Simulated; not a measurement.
# From PBE to G0W0: WSSe/WSSe (bilayer of trigonal-prismatic sheets), part 2 of 2

Aim: the quasiparticle gap of WSSe/WSSe (bilayer of trigonal-prismatic sheets), starting from PBE.

PBE, then G0W0 on it, plane waves, PAW. Known limits of the many-body steps: not at the basis limit; coarse mesh for a sheet; no spin-orbit coupling.

So far. Step 3 (The PBE band structure): The gap is indirect, with the least direct gap 0.69 eV higher.

### Step 4. G0W0 on the 6×6×1 mesh

G0W0 replaces the xc potential by the self-energy, built once from these orbitals. Only a window of levels is corrected, while the sums run over the empty bands that the input names. This step takes PAW set soft_1 files.

This step: G0W0 on PBE, plane waves, PAW; PAW set soft_1.

File input.yaml:

```yaml
crystal:
  lattice:
    - [3.2206150645, 0.0, 0.0]
    - [-1.6103075322, 2.7891344616, 0.0]
    - [0.0, 0.0, 42.0]
  atoms:
    - { symbol: W, position: [0.3333333333, 0.6666666667, 0.4291221731] }
    - { symbol: S, position: [0.6666666667, 0.3333333333, 0.465782049] }
    - { symbol: Se, position: [0.6666666667, 0.3333333333, 0.3882257129] }
    - { symbol: W, position: [0.0, 0.0, 0.5708609256] }
    - { symbol: S, position: [0.3333333333, 0.6666666667, 0.534226794] }
    - { symbol: Se, position: [0.3333333333, 0.6666666667, 0.6117742871] }
  periodic: [true, true, false]
kpoints:
  mp_grid: { grid: [6, 6, 1] }
hamiltonian:
  xc: pbe
  pseudopotentials: { kind: paw, paw: { folder: soft_1 } }
scf:
  occupations: { method: fixed }
  convergence: { dr2_threshold: 1.0e-10 }
gw:
  n_empty_bands: 556
  ecut_chi: 75.0
  qp_bands: [v2, c2]
  qp_kpoints: band_edges
  screening: { model: contour_deformation }
```

On the command line:

```sh
$ dft run input.yaml --threads 4 --pin off --max-ram 17510MiB --backend cpu --events-out ev --progress --plain --runs-dir out
```

Numbers of over 12 decimals in the logs are rounded to 6 here.

The program printed:

```text
[...]
Crystal: 6 atoms, lattice volume = 377.275 Å³
Basis set: ecut = 420 eV, 7485 PW (Γ)
Bands: 44, of which v1, the nominal top of the filled ones, is band 36 counted from 1 (35 counted from 0)
Symmetry: 6 space group operations
[...]
k-points: 7 of 36 (time reversal used)
[...]
SCF iter   1: F=—  HF=-33518.874711 eV  |F-HF|=—  |Δ(HF+E_count)|=         —  Δρ=2.21e-2  dr2=2.99e0  ethr=3.10e-3  ⟨swp⟩=7.0  Hψ=1495  notcnv=0  defer=36
[...]
SCF iter  17: F=-33518.154008 eV  HF=-33518.154008 eV  |F-HF|=1.75e-10  |Δ(HF+E_count)|=  2.91e-11  Δρ=4.38e-8  dr2=9.74e-12  ethr=1.00e-12  ⟨swp⟩=18.1  Hψ=1869  notcnv=0
SCF 1 converged in 17 iterations: F = -33518.154008 eV  dr2 = 9.74e-12
[...]
G₀W₀ screening: q 1/7
[... further progress lines ...]
SCF converged after 17 iterations
Free energy (F): -33518.154008 eV
[...]
Internal energy: -33518.154008 eV  (E = F + TS)
E sigma→0 (E₀):  -33518.154008 eV
Fermi energy:    -4.398136 eV
[...]
--- Band table (eV; the first three rows and the last of 7) ---
  k-point 0: bands = [... 32 lower, -6.2034, -6.2034, -5.4939, -4.3981, -2.1568, -2.1568, -2.0008, -2.0008, ... 4 higher]
  k-point 1: bands = [... 32 lower, -6.5502, -6.3700, -5.6009, -5.1423, -2.9109, -2.7054, -2.3543, -2.2666, ... 4 higher]
  k-point 2: bands = [... 32 lower, -6.3327, -6.2871, -6.2280, -6.0784, -2.8494, -2.5956, -2.5948, -2.4620, ... 4 higher]
  k-point 6: bands = [... 32 lower, -7.4865, -7.3252, -5.0767, -4.9797, -3.2627, -3.1771, -2.0620, -1.9858, ... 4 higher]
--- G₀W₀: contour deformation, 7 samples at zero and on the imaginary axis and 1 off it, 36 q-points, 556 empty bands' worth ---
  eigenvalues of the whole cell's RPA ε∞ on this k-mesh (on a slab, of 1 + 4πα/V) = 1.2510, 5.2384, 5.2384; static W/v taken at q = 0 is 0.349176
  gw.qp_kpoints: band_edges: 5 of 7 stored k-points solved, in 1 pass; an edge of the gap read off the rows below is read off those points alone
    valence top: of the k-points left out ik 3 came nearest to being solved in a further pass, in band 36 (counted from 1, as in the quasiparticle table): it holds the edge there only if its correction is more favourable than any solved in that band by at least 1.491 eV; those differ by 0.086 eV
    conduction bottom: of the k-points left out ik 2 came nearest to being solved in a further pass, in band 37 (counted from 1, as in the quasiparticle table): it holds the edge there only if its correction is more favourable than any solved in that band by at least 0.523 eV; those differ by 0.159 eV
    ik  band        ε_KS         Σx   Σc(E_QP)       V_xc       Z   E_QP_lin       E_QP  E_QP is
     0    35     -5.4939   -18.2252     0.9930   -17.0630  0.7357    -5.6638    -5.6630  root
     0    36     -4.3981   -19.1526     0.7461   -18.3351  0.7432    -4.4697    -4.4696  root
     0    37     -2.1568   -13.8583    -3.9175   -18.3355  0.7386    -1.5885    -1.5971  root
     0    38     -2.1568   -13.8583    -3.9175   -18.3355  0.7386    -1.5885    -1.5971  root
     1    35     -5.6009   -18.8038     1.1206   -17.5381  0.7343    -5.7465    -5.7461  root
     1    36     -5.1423   -19.0081     1.0768   -17.8213  0.7395    -5.2525    -5.2522  root
     1    37     -2.9109   -12.9826    -3.5797   -16.9883  0.7479    -2.4806    -2.4849  root
     1    38     -2.7054   -13.2466    -3.6669   -17.3872  0.7477    -2.2259    -2.2317  root
     4    35     -5.8011   -19.2820     1.3746   -17.7564  0.7341    -5.9527    -5.9522  root
     4    36     -5.7025   -19.3307     1.3775   -17.8031  0.7339    -5.8531    -5.8526  root
     4    37     -3.3723   -13.1061    -3.4576   -16.9645  0.7504    -2.9681    -2.9715  root
     4    38     -3.0738   -13.5551    -3.5973   -17.6110  0.7471    -2.6103    -2.6153  root
     5    35     -5.6031   -18.6068     1.0934   -17.3478  0.7395    -5.7693    -5.7687  root
     5    36     -5.4827   -18.7156     1.0951   -17.4631  0.7395    -5.6407    -5.6402  root
     5    37     -2.7857   -14.5712    -3.7902   -18.8231  0.7383    -2.3185    -2.3240  root
     5    38     -2.5910   -14.7346    -3.8418   -19.0593  0.7358    -2.1013    -2.1081  root
     6    35     -5.0767   -18.6268     0.6012   -17.9090  0.7423    -5.1936    -5.1933  root
     6    36     -4.9797   -18.6628     0.5994   -17.9511  0.7423    -5.0922    -5.0920  root
     6    37     -3.2627   -15.6392    -3.6472   -19.7969  0.7395    -2.7462    -2.7522  root
     6    38     -3.1771   -15.6251    -3.6429   -19.7789  0.7396    -2.6603    -2.6662  root
```

The job ended after 11 min (4 threads of Arm Neoverse V1, shared host; peak memory 7 GiB).

This step gave:

```
bands summed                                 : 592
plane waves in the screening matrix          : 539
q-points in the mesh                         : 36
G0W0 gap on the mesh                         : 1.498 eV
k of the valence top                         : 0, 0, 0
k of the conduction bottom                   : 0.1667, 0.1667, 0
starting gap on the mesh                     : 1.026 eV
Z at the valence top                         : 0.7432
Z at the conduction bottom                   : 0.7504
least direct G0W0 gap on the computed points : 2.340 eV
```

The gap on the mesh goes from 1.03 eV to 1.50 eV, a correction of +0.47 eV. Between the two edge states, bare exchange in place of the xc potential would open the gap by 4.68 eV, and correlation takes back 4.20 eV.

Limits: finite bands, cutoff and mesh; coarse mesh for a sheet; no spin-orbit coupling. v1 is the top filled band, c1 the lowest empty one. Levels before and after the correction, in eV, zero at the valence-band top of each column:

```csv
,conduction bottom,valence top
Kohn-Sham,1.03,0.00
G0W0,1.50,0.00
```

```csv
,level,occupation,energy (eV)
Kohn-Sham,Γ v2,2,-1.096
Kohn-Sham,Γ v1,2,0.000
Kohn-Sham,Γ c1-c2,0,2.241
Kohn-Sham,(0.167 0.167 0) v2,2,-1.403
Kohn-Sham,(0.167 0.167 0) v1,2,-1.304
Kohn-Sham,(0.167 0.167 0) c1,0,1.026
Kohn-Sham,(0.167 0.167 0) c2,0,1.324
G0W0,Γ v2,2,-1.193
G0W0,Γ v1,2,0.000
G0W0,Γ c1-c2,0,2.872
G0W0,(0.167 0.167 0) v2,2,-1.483
G0W0,(0.167 0.167 0) v1,2,-1.383
G0W0,(0.167 0.167 0) c1,0,1.498
G0W0,(0.167 0.167 0) c2,0,1.854
```

How the two edges are built up, in eV (the quasiparticle level is the starting level plus Σx plus Σc less Vxc):

```csv
run,edge,start,Σx,Σc,Vxc,Z,QP
G0W0,valence top,-4.40,-19.15,0.75,-18.34,0.74,-4.47
G0W0,conduction bottom,-3.37,-13.11,-3.46,-16.96,0.75,-2.97
```

### Step 5. Spin-orbit coupling

The many-body steps leave out spin-orbit coupling, so its effect is taken from a two-component run, with twice the bands.

This step: DFT, PBE with spin-orbit coupling, plane waves, PAW; PAW set soft_1.

Changes to input.yaml since step 4:

```diff
@@ -14,14 +14,22 @@
 kpoints:
-  mp_grid: { grid: [6, 6, 1] }
+  mp_grid: { grid: [9, 9, 1] }
+  band_path:
+    path:
+      - [0.0, 0.0, 0.0]
+      - [0.5, 0.0, 0.0]
+      - [0.3333333333, 0.3333333333, 0.0]
+      - [0.1666666667, 0.1666666667, 0.0]
+    npoints: 1
 hamiltonian:
   xc: pbe
-  pseudopotentials: { kind: paw, paw: { folder: soft_1 } }
+  pseudopotentials: { kind: paw_fr, paw: { folder: soft_1 } }
 scf:
-  occupations: { method: fixed }
-  convergence: { dr2_threshold: 1.0e-10 }
-gw:
-  n_empty_bands: 556
-  ecut_chi: 75.0
-  qp_bands: [v2, c2]
-  qp_kpoints: band_edges
-  screening: { model: contour_deformation }
+  occupations: { method: fermi_dirac, width: 0.02 }
+  n_extra_bands: 12
+magnetization:
+  noncollinear: true
+  spin_orbit: true
+output:
+  eigenvalues: true
+  forces: true
+  stress: true
```

The program printed:

```text
[...]
non-collinear run that drives no moment, with spin-orbit: no starting moment large enough to seed its density (crystal.atoms[].spin), no starting occupations that ask for one, no magnetisation constraint and no magnetic field, so the semilocal B_xc is pinned to zero
Crystal: 6 atoms, lattice volume = 377.275 Å³
Basis set: ecut = 420 eV, 7485 PW (Γ), exchange–correlation on 48×48×576 points (8 copies of the dense FFT grid, shifted against one another)
Bands: 84, of which v1, the nominal top of the filled ones, is band 72 counted from 1 (71 counted from 0)
Symmetry: 6 space group operations + 6 with time reversal
[...]
k-points: 12 of 81 (time reversal used)
Projection manifold: j_resolved (fully-relativistic pseudo-atomic orbitals)
[...]
SCF iter   1: F=—  HF=-33568.503758 eV  |F-HF|=—  |Δ(HF+E_count)|=         —  Δρ=2.27e-2  dr2=3.10e0  dr2_m=0.00e0 (ungated)  ethr=3.10e-3  |M|=0.00e0 ∫|m|=0.00e0 μB  |m|>n=0.0e0 m-floor=0.0e0 τ_xc=0.0e0  β_m=0.30  ⟨swp⟩=12.0  Hψ=6703  notcnv=0
[...]
spin=Noncollinear: Resta preconditioning applied to the charge; magnetization (m_x, m_y, m_z) channels mix plain (no charge-response kernel on spin).
SCF iter   2: F=—  HF=-33567.972470 eV  |F-HF|=—  |Δ(HF+E_count)|=   5.31e-1  Δρ=1.50e-2  dr2=1.04e0  dr2_m=0.00e0 (ungated)  ethr=3.10e-3  |M|=0.00e0 ∫|m|=0.00e0 μB  |m|>n=0.0e0 m-floor=0.0e0 τ_xc=0.0e0  β_m=0.45  ⟨swp⟩=3.6  Hψ=1555  notcnv=0  defer=72
[...]
SCF iter  12: F=-33567.730097 eV  HF=-33567.730097 eV  |F-HF|=1.31e-8  |Δ(HF+E_count)|=   6.87e-9  Δρ=2.91e-6  dr2=6.71e-8  dr2_m=0.00e0 (ungated)  ethr=1.39e-10  |M|=0.00e0 ∫|m|=0.00e0 μB  |m|>n=0.0e0 m-floor=0.0e0 τ_xc=0.0e0  ⟨swp⟩=18.2  Hψ=7423  notcnv=0
SCF 1 converged in 12 iterations: F = -33567.730097 eV  dr2 = 6.71e-8
[...]
SCF converged after 12 iterations
Magnetization: |M| = 0.0000 μB,  M = (+0.0000, +0.0000, +0.0000) μB
Absolute magnetization: 0.0000 μB (∫|m|)
  site 0: m = (+0.0000, +0.0000, +0.0000) μB, |m| = 0.0000 μB  (R = 1.00 Å)
  site 1: m = (+0.0000, +0.0000, +0.0000) μB, |m| = 0.0000 μB  (R = 1.00 Å)
  site 2: m = (+0.0000, +0.0000, +0.0000) μB, |m| = 0.0000 μB  (R = 1.04 Å)
  site 3: m = (+0.0000, +0.0000, +0.0000) μB, |m| = 0.0000 μB  (R = 1.00 Å)
  site 4: m = (+0.0000, +0.0000, +0.0000) μB, |m| = 0.0000 μB  (R = 1.00 Å)
  site 5: m = (+0.0000, +0.0000, +0.0000) μB, |m| = 0.0000 μB  (R = 1.04 Å)
Free energy (F): -33567.730097 eV
[...]
Internal energy: -33567.730097 eV  (E = F + TS)
E sigma→0 (E₀):  -33567.730097 eV
Fermi energy:    -3.895422 eV
[...]
--- Forces (eV/Å), atoms counted from 1 ---
  atom   1  W     -0.00000000     0.00000000    -0.07437044
  atom   2  S      0.00000000     0.00000000    -0.02065964
  atom   3  Se    -0.00000000    -0.00000000    -0.13730818
  atom   4  W     -0.00000000     0.00000000     0.07532733
  atom   5  S     -0.00000000     0.00000000     0.01988487
  atom   6  Se     0.00000000    -0.00000000     0.13716065
  max |Σ_I F_I| component: 3.46e-5 eV/Å
--- 2D stress c σ (N/m, compression-positive) ---
        4.257880      -0.000000       0.000000
        0.000000       4.257880       0.000000
        0.000000       0.000000       0.000000
  P = ½ c Tr σ = 4.2579 N/m
--- Band table (eV; the first three rows and the last of 12) ---
  k-point 0: bands = [... 68 lower, -5.4200, -5.4200, -4.3738, -4.3738, -2.2141, -2.2141, -2.1496, -2.1496, ... 8 higher]
  k-point 1: bands = [... 68 lower, -5.4632, -5.4551, -4.7289, -4.7212, -2.5572, -2.5274, -2.4379, -2.4091, ... 8 higher]
  k-point 2: bands = [... 68 lower, -5.7984, -5.7718, -5.5611, -5.5283, -3.1620, -3.1135, -2.8219, -2.7784, ... 8 higher]
  k-point 11: bands = [... 68 lower, -5.2809, -5.1826, -4.8481, -4.7502, -3.3033, -3.2655, -3.2140, -3.1777, ... 8 higher]
```

Wall time 66 s (4 threads); peak memory 2.6 GiB.

This step gave:

- gap: 0.9110 eV
- valence top at: Γ
- conduction bottom at: k = (0.167, 0.167, 0.000)
- least direct gap: 1.447 eV
- cell height: 42 Å
- thickness between outer atoms: 9.389 Å
- ionisation potential (top face): 4.419 eV
- electron affinity (top face): 3.508 eV

The gap stands −0.11 eV against PBE.

With spin-orbit coupling the PBE gap goes from 1.024 eV to 0.911 eV, a change of −0.113 eV, read at the same corners and edge points and on the mesh. Added to the G0W0 gap, 1.498 eV, it gives 1.385 eV.

### Step 6. Outcome

```json
{
  "PBE gap": "1.02 eV, indirect",
  "G0W0 gap on the mesh": "1.50 eV, from k = Γ to k = (0.167, 0.167, 0.000)",
  "with the spin-orbit change": "1.38 eV",
  "GW settings": "6×6×1 mesh, 556 empty bands, screening to 75 eV, PAW set soft_1 files",
  "known limits": "not at the basis limit; coarse mesh for a sheet"
}
```

G0W0 changes the gap by +0.47 eV, from 1.03 eV to 1.50 eV on the mesh: the valence edge shifts by −0.07 eV and the conduction edge by +0.40 eV on the run's own scale; in a sheet such absolute shifts are far from their band limit. Z is 0.74 and 0.75 at the edges, as usual for well-defined quasiparticles. The GW step took 11 min, about 44 times the 15 s of the PBE step. The run is at finite bands, cutoff and mesh; with a second rung (260 bands and 41 eV gave 1.44 eV, 592 bands and 75 eV 1.50 eV), a line in one over the bands estimates the limit at 1.55 eV on this mesh. The mesh in the plane is coarse for a sheet; gap and any exciton binding can still move on denser ones.

[Paths, hosts, dates, memory and timing lines, banners, echoed tables and standing remarks are left out of the program output.]

[Logs are printed without paths, hosts, clocks, repeated set-up lines and the standing remarks that a program may print on its own settings, such as how far it seeks lower states.]

[Runs of the session that timed out or met a known fault of the program may be left out.]

[Cells called generated may have been cut or substituted from an entry of the Crystallography Open Database or the Materials Project.]

[Hosts, paths, dates, database ids (printed as entryN), source tags and the programs' standing remarks are cut or masked in the printed files.]
